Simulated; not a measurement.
# Ir(111) / 1 layer Rh(111) / Ir(111): conductance against the plane-wave cutoff, part 2 of 2

A convergence study of Ir(111) / 1 layer Rh(111) / Ir(111) over the plane-wave cutoff.

unnamed code; plane-wave DFT, PBE, PAW files; ballistic transport by layer matching (Landauer), zero bias.

So far: The starting structure; Rung 1; Rung 2; Rung 3; Rung 4; Rung 5.

## (7) Rung 6

This rung of a ladder sets the plane-wave cutoff to 420 eV.

Input file input.yaml:

```yaml
crystal:
  lattice:
    - [2.7148657757, 0.0, 0.0]
    - [-1.3574328878, 2.3511427296, 0.0]
    - [0.0, 0.0, 19.8878267374]
  atoms:
    - { symbol: Ir, position: [0.0, 0.0, 0.0557295338] }
    - { symbol: Ir, position: [0.3333333333, 0.6666666667, 0.1671886013] }
    - { symbol: Ir, position: [0.6666666667, 0.3333333333, 0.2786476688] }
    - { symbol: Ir, position: [0.0, 0.0, 0.3901067364] }
    - { symbol: Rh, position: [0.3333333333, 0.6666666667, 0.5] }
    - { symbol: Ir, position: [0.6666666667, 0.3333333333, 0.6098932636] }
    - { symbol: Ir, position: [0.0, 0.0, 0.7213523312] }
    - { symbol: Ir, position: [0.3333333333, 0.6666666667, 0.8328113987] }
    - { symbol: Ir, position: [0.6666666667, 0.3333333333, 0.9442704662] }
kpoints:
  mp_grid: { grid: [13, 13, 2] }
hamiltonian:
  xc: pbe
scf:
  occupations: { method: fermi_dirac, width: 0.1 }
output:
  transmission:
    leads: [[0, 1]]
    kmesh: [20, 20]
    e_range: [-0.27, 0.27]
    de: 0.036
basis:
  ecutwfc: 420
```

Run with:

```bash
$ dft run input.yaml --threads 4 --pin off --max-ram 8192MiB --backend cpu --events-out ev --progress --plain --runs-dir out
```

Numbers of over 12 decimals in the logs are rounded to 6 here.

Log:

```text
[...]
Crystal: 9 atoms, lattice volume = 126.945 Å³
Basis set: ecut = 420 eV, 2509 PW (Γ)
Bands: 92, of which v1, the nominal top of the filled ones, is band 77 counted from 1 (76 counted from 0)
Symmetry: 12 space group operations
[...]
k-points: 42 of 338
[...]
SCF iter   1: F=—  HF=-101885.448839 eV  |F-HF|=—  |Δ(HF+E_count)|=         —  Δρ=6.72e-3  dr2=8.21e-1  ethr=1.77e-3  ⟨swp⟩=5.2  Hψ=12339  notcnv=0  defer=44
[...]
SCF iter   7: F=-101885.454957 eV  HF=-101885.454957 eV  |F-HF|=3.18e-8  |Δ(HF+E_count)|=   6.66e-9  Δρ=3.43e-6  dr2=4.12e-8  ethr=6.54e-11  ⟨swp⟩=5.9  Hψ=8053  notcnv=0
SCF 1 converged in 7 iterations: F = -101885.454957 eV  dr2 = 4.12e-8
[...]
transmission: 160 of 1584 steps passed
transmission: 319 of 1584 steps passed
[...]
transmission: 1584 of 1584 steps passed
SCF converged after 7 iterations
Free energy (F): -101885.454957 eV
[...]
Internal energy: -101885.147322 eV  (E = F + TS)
E sigma→0 (E₀):  -101885.301140 eV
Entropy (-TS):   -0.307635 eV (-34.182 meV/atom)
Fermi energy:    25.441818 eV
[...]
--- Band table (eV; the first three rows and the last of 42) ---
  k-point 0: bands = [... 73 lower, 24.1458, 24.2191, 24.2269, 24.2269, 24.2842, 24.2842, 24.3125, 24.3125, ... 11 higher]
  k-point 1: bands = [... 73 lower, 24.1262, 24.1262, 24.2170, 24.2170, 24.2586, 24.2586, 24.6253, 24.6253, ... 11 higher]
  k-point 2: bands = [... 73 lower, 23.7478, 23.8763, 23.8853, 24.1489, 24.2809, 24.3534, 24.4278, 24.6896, ... 11 higher]
  k-point 41: bands = [... 73 lower, 25.2656, 25.7688, 25.9162, 25.9169, 25.9457, 26.0048, 26.0297, 26.3568, ... 11 higher]
--- Transmission ---
  basis      : 55 plane waves across, 36 finite elements along
  points     : 44, standing for a mesh of 20 x 20
[...]
filled         : 25.5 meV over the level at which it is neutral
    channels       : 1.445000e0 a spin
[...]
slowest decay  : 0.0763 /Å at (0.4000, 0.2000)
  junction   : crystal 0 to crystal 0, 0.70 to 18.37 Å
    transmission   : 1.394283e0 a spin
[...]
resistance     : 2.3901e-5 Ω µm² beyond half of each lead's own
```

Run time: 18 s. Hardware: 4 threads of Arm Neoverse V2, shared host; peak memory 0.73 GiB.

Numbers from this step:

```
free energy                                                                : -101885.4550 eV
energy at zero smearing                                                    : -101885.3011 eV
Fermi energy                                                               : 25.44 eV
cell area                                                                  : 6.383 Å²
step of the lead's potential                                               : 2.5 meV
ballistic conductance of the lead                                          : 1.79e15 S/m²
estimated errors of the lead's conductance                                 : 0, 5.6, 0.3 % (band edges, k-mesh, distance from neutral)
lead conductance per cell                                                  : 1.476 G₀
conductance of the junction                                                : 1.72e15 S/m²
junction conductance per cell                                              : 1.415 G₀
estimated errors of the junction's conductance                             : 0.1, 0, 5.6, 0.4, 0.1 % (energy step, band edges, k-mesh, leads' steps, distance from neutral)
area resistance that the stack adds (contact term taken off, spin by spin) : 0.02390 fΩ m²
```

Per spin. The transmission, zone mean by energy, zero at the Fermi level:

```csv
energy (eV),"transmission, zone mean"
-0.270,1.51
-0.234,1.53
-0.198,1.47
-0.162,1.44
-0.126,1.40
-0.090,1.40
-0.054,1.42
-0.018,1.42
0.018,1.39
0.054,1.45
0.090,1.46
0.126,1.46
0.162,1.52
0.198,1.55
0.234,1.53
0.270,1.55
```

The lead's potential steps by 2.5 meV from period to period, small in itself. The program estimates the junction's conductance to 5.6 % from the k-mesh, 0.1 % from the leads' distance from neutral and 0.4 % from their steps.

## (8) Rung 7

This rung of a ladder sets the plane-wave cutoff to 500 eV.

Edit input.yaml of step 7 so:

```diff
@@ -28,2 +28,2 @@
 basis:
-  ecutwfc: 420
+  ecutwfc: 500
```

Log:

```text
[...]
Crystal: 9 atoms, lattice volume = 126.945 Å³
Basis set: ecut = 500 eV, 3169 PW (Γ)
Bands: 92, of which v1, the nominal top of the filled ones, is band 77 counted from 1 (76 counted from 0)
Symmetry: 12 space group operations
[...]
k-points: 42 of 338
[...]
--- Transmission ---
  basis      : 61 plane waves across, 36 finite elements along
  points     : 44, standing for a mesh of 20 x 20
[...]
filled         : 25.3 meV over the level at which it is neutral
    channels       : 1.445000e0 a spin
[...]
slowest decay  : 0.0765 /Å at (0.4000, 0.2000)
  junction   : crystal 0 to crystal 0, 0.70 to 18.37 Å
    transmission   : 1.393504e0 a spin
[...]
resistance     : 2.3900e-5 Ω µm² beyond half of each lead's own
[key lines of the parts left out:]
SCF converged after 7 iterations
Free energy (F): -101885.476773 eV
Fermi energy:    25.441491 eV
```

Wall time 24 s (4 threads); peak memory 0.82 GiB; 87 s of CPU time.

This step gave:

```
free energy                                                                : -101885.4768 eV
energy at zero smearing                                                    : -101885.3230 eV
area resistance that the stack adds (contact term taken off, spin by spin) : 0.0239 fΩ m²
```

The conductance of the junction is 1.7e15 S/m², 0.0058 % under the 1.7e15 S/m² of the last finished run, within the error estimates, leads' steps apart, of 5.6 and 5.6 %.

## (9) Rung 8

This rung of a ladder sets the plane-wave cutoff to 600 eV.

Edit input.yaml of step 8 so:

```diff
@@ -28,2 +28,2 @@
 basis:
-  ecutwfc: 500
+  ecutwfc: 600
```

Log:

```text
[...]
Crystal: 9 atoms, lattice volume = 126.945 Å³
Basis set: ecut = 600 eV, 4279 PW (Γ)
Bands: 92, of which v1, the nominal top of the filled ones, is band 77 counted from 1 (76 counted from 0)
Symmetry: 12 space group operations
[...]
k-points: 42 of 338
[...]
--- Transmission ---
  basis      : 85 plane waves across, 31 finite elements along
  points     : 44, standing for a mesh of 20 x 20
[...]
filled         : 25.3 meV over the level at which it is neutral
    channels       : 1.445000e0 a spin
[...]
slowest decay  : 0.0765 /Å at (0.4000, 0.2000)
  junction   : crystal 0 to crystal 0, 0.70 to 18.37 Å
    transmission   : 1.393179e0 a spin
[...]
resistance     : 2.3897e-5 Ω µm² beyond half of each lead's own
[key lines of the parts left out:]
SCF converged after 7 iterations
Free energy (F): -101885.481221 eV
Fermi energy:    25.441446 eV
```

It took 32 s on 4 threads; peak memory 1 GiB.

This step gave:

* free energy: -101885.4812 eV
* energy at zero smearing: -101885.3274 eV
* area resistance that the stack adds (contact term taken off, spin by spin): 0.02390 fΩ m²

The conductance of the junction is 1.7e15 S/m², 0.0058 % under the 1.7e15 S/m² of the last finished run, within the error estimates, leads' steps apart, of 5.6 and 5.6 %.

## (10) Cost and result by level

Times are for 4 threads of Arm Neoverse V2, shared host. Results by setting:

```csv
no.,rung (eV),conductance of the junction (S/m²),"area resistance that the stack adds (contact term taken off, spin by spin) (fΩ m²)",time,memory (GiB)
1,420,1.72e15,0.02390,18 s,0.73
2,500,1.72e15,0.0239,24 s,0.82
3,600,1.72e15,0.02390,32 s,1
```

The runs together. Table of transmission, zone mean, 420 = 500 = 600 by energy, zero at the Fermi level:

```csv
energy (eV),"transmission, zone mean, 420 = 500 = 600"
-0.270,1.51
-0.234,1.53
-0.198,1.47
-0.162,1.44
-0.126,1.40
-0.090,1.40
-0.054,1.42
-0.018,1.42
0.018,1.39
0.054,1.45
0.090,1.46
0.126,1.46
0.162,1.52
0.198,1.55
0.234,1.53
0.270,1.55
```

## (11) Results

| Quantity | Value |
| --- | --- |
| conductance, plane-wave cutoff 420 | 1.718×10¹⁵ S/m² |
| conductance, plane-wave cutoff 500 | 1.718×10¹⁵ S/m² |
| conductance, plane-wave cutoff 600 | 1.718×10¹⁵ S/m² |

In words: Over the ladder the conductance spans 153 %. Distance from the last rung (600, 32 s): 150: 59 % in 4.2 s; 200: 9.1 % in 7.1 s; 250: 3.7 % in 10 s; 300: 0.12 % in 11 s; 360: 0.012 % in 14 s; 420: 0.012 % in 18 s; 500: 0.0058 % in 24 s. From 300 on, every rung lies within 2 % of the last, at 35 % of its time. That rung is coarser than advised, so other results of it aren't to be trusted. The area resistance, a difference of two terms and so more sensitive, spans 0.0239 to 0.0239 fΩ m² over the rungs at advised settings. The last rung is a reference, not a proven limit, and errors from the settings that all rungs share don't show in this ladder. Spin-orbit coupling is left out, which matters for Ir. Rh(111) is stretched by 0.95 % in plane to fit Ir(111).

[Logs are printed without paths, hosts, clocks, repeated set-up lines and the standing remarks that a program may print on its own settings, such as how far it seeks lower states.]

[Hosts, paths, dates, database ids (printed as entryN), source tags and the programs' standing remarks are cut or masked in the printed files.]
